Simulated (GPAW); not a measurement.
Records of electronic-structure calculations.

```cif
data_cr2no2
_symmetry_space_group_name_H-M 'P 1'
_symmetry_Int_Tables_number 1
_cell_length_a 2.9087
_cell_length_b 2.9087
_cell_length_c 20.3738
_cell_angle_alpha 90.000
_cell_angle_beta 90.000
_cell_angle_gamma 120.000
_cell_volume 149.28
loop_
_atom_site_label
_atom_site_type_symbol
_atom_site_fract_x
_atom_site_fract_y
_atom_site_fract_z
_atom_site_occupancy
O1 O 0.33333 0.66667 0.39266 1
Cr2 Cr 0.66667 0.33333 0.43701 1
N3 N 0.00000 0.00000 0.50000 1
Cr4 Cr 0.33333 0.66667 0.56299 1
O5 O 0.66667 0.33333 0.60734 1
_calc_subject 'Work function of Cr2NO2 MXene monolayer at several levels'
_calc_method 'GPAW, PAW setups; slab in vacuum (and 2 further levels or steps)'
_calc_program 'GPAW 26.7.0'
_calc_settings_of_one_run 'mode pw, cutoff 500 eV, PBE, k mesh (12, 12), fermi-dirac smearing, smearing width 0.05 eV, nbands 160, dipole on, probe 5.8 Å, vac 8 Å, collinear spin, starting moments 0 2 0 2 0 μB'
_calc_cost '10 runs, 47 min in all on 1 thread of Arm Neoverse V1, shared host (the runs of this entry)'
_calc_notes 'One magnetic start was tried; another order may lie lower. The layer’s cell and atoms come from the relaxation; spin-orbit coupling and temperature are left out.'
_calc_work_function_upper_and_lower_face '6.390 and 6.385 eV'
_calc_dipole_along_the_normal '-7.0e-5 e Å, near the numerical noise'
```

[Logs are printed without paths, hosts, clocks, repeated set-up lines and the standing remarks that a program may print on its own settings, such as how far it seeks lower states.]

[Hosts, paths, dates, database ids (printed as entryN), source tags and the programs' standing remarks are cut or masked in the printed files.]
